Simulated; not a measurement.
Entries from a set of simulations; values are calculated unless marked as measured.

## BeSi2 (built on the sites of a database entry of CaSi2): phonons and vibrational spectra

Symmetry: P-3m1, No. 164, trigonal system. Conventional cell: a = 2.782 Å, b = 2.782 Å, c = 5.533 Å, α = 90.00°, β = 90.00°, γ = 120.00°. Nearest to Be lie 6 Si at 2.38 Å. Si has 3 Be at 2.38 Å and 3 Si at 2.57 Å nearest. Farther neighbours are not listed.

```
method                                                  : DFT PBEsol, scalar-relativistic, plane waves, PAW
program                                                 : unnamed code
settings of one run                                     : cutoff 420 eV, 15×15×8 k-mesh, 3×3×2 q-mesh, Methfessel-Paxton occupations, smearing width 0.15 eV
cost                                                    : 5 runs, 2.9 min in all on 4 threads of Arm Neoverse V1, shared host (the runs of this entry)
notes                                                   : The structure was built from a prototype and need not be the compound’s stable phase. The program’s warnings: eigensolver not converged, phonon interpolation lacks quadrupole term and vibrations at or below zero. With no gap, or one that is small against the smearing, the frequencies hang on the k mesh and the smearing, most of all near Kohn anomalies. A phonon run warned that its eigensolver left some bands unconverged in a pass. The starting cell was built on a prototype and not taken from a measurement, so the phase need not exist. The q mesh stands for a supercell only 8.3 Å across, so branches between the solved wavevectors are rough. [rest of the remark cut]
space group after relaxation (within 0.01 Å)            : P-3m1
volume per atom                                         : 12.4 Å³
electronic character                                    : no gap on this mesh
highest optical mode at the zone centre (no LO-TO term) : 493 cm⁻¹
lowest optical zone-centre mode                         : 147 cm⁻¹
lowest mode on the q mesh (acoustic modes at Γ apart)   : -162 cm⁻¹
highest frequency on the path or at a solved wavevector : 496 cm⁻¹
imaginary modes on the 3×3×2 q mesh                     : yes
```

Modes are clearly imaginary (beyond 10i cm⁻¹) at 3 of the 6 irreducible wavevectors, most at q = (0.333, 0.333, 0) (162.1i cm⁻¹), so this structure is not a minimum of the energy. The optical modes at Γ span 147 to 493 cm⁻¹.

[Logs are printed without paths, hosts, clocks, repeated set-up lines and the standing remarks that a program may print on its own settings, such as how far it seeks lower states.]

[Hosts, paths, dates, database ids (printed as entryN), source tags and the programs' standing remarks are cut or masked in the printed files.]
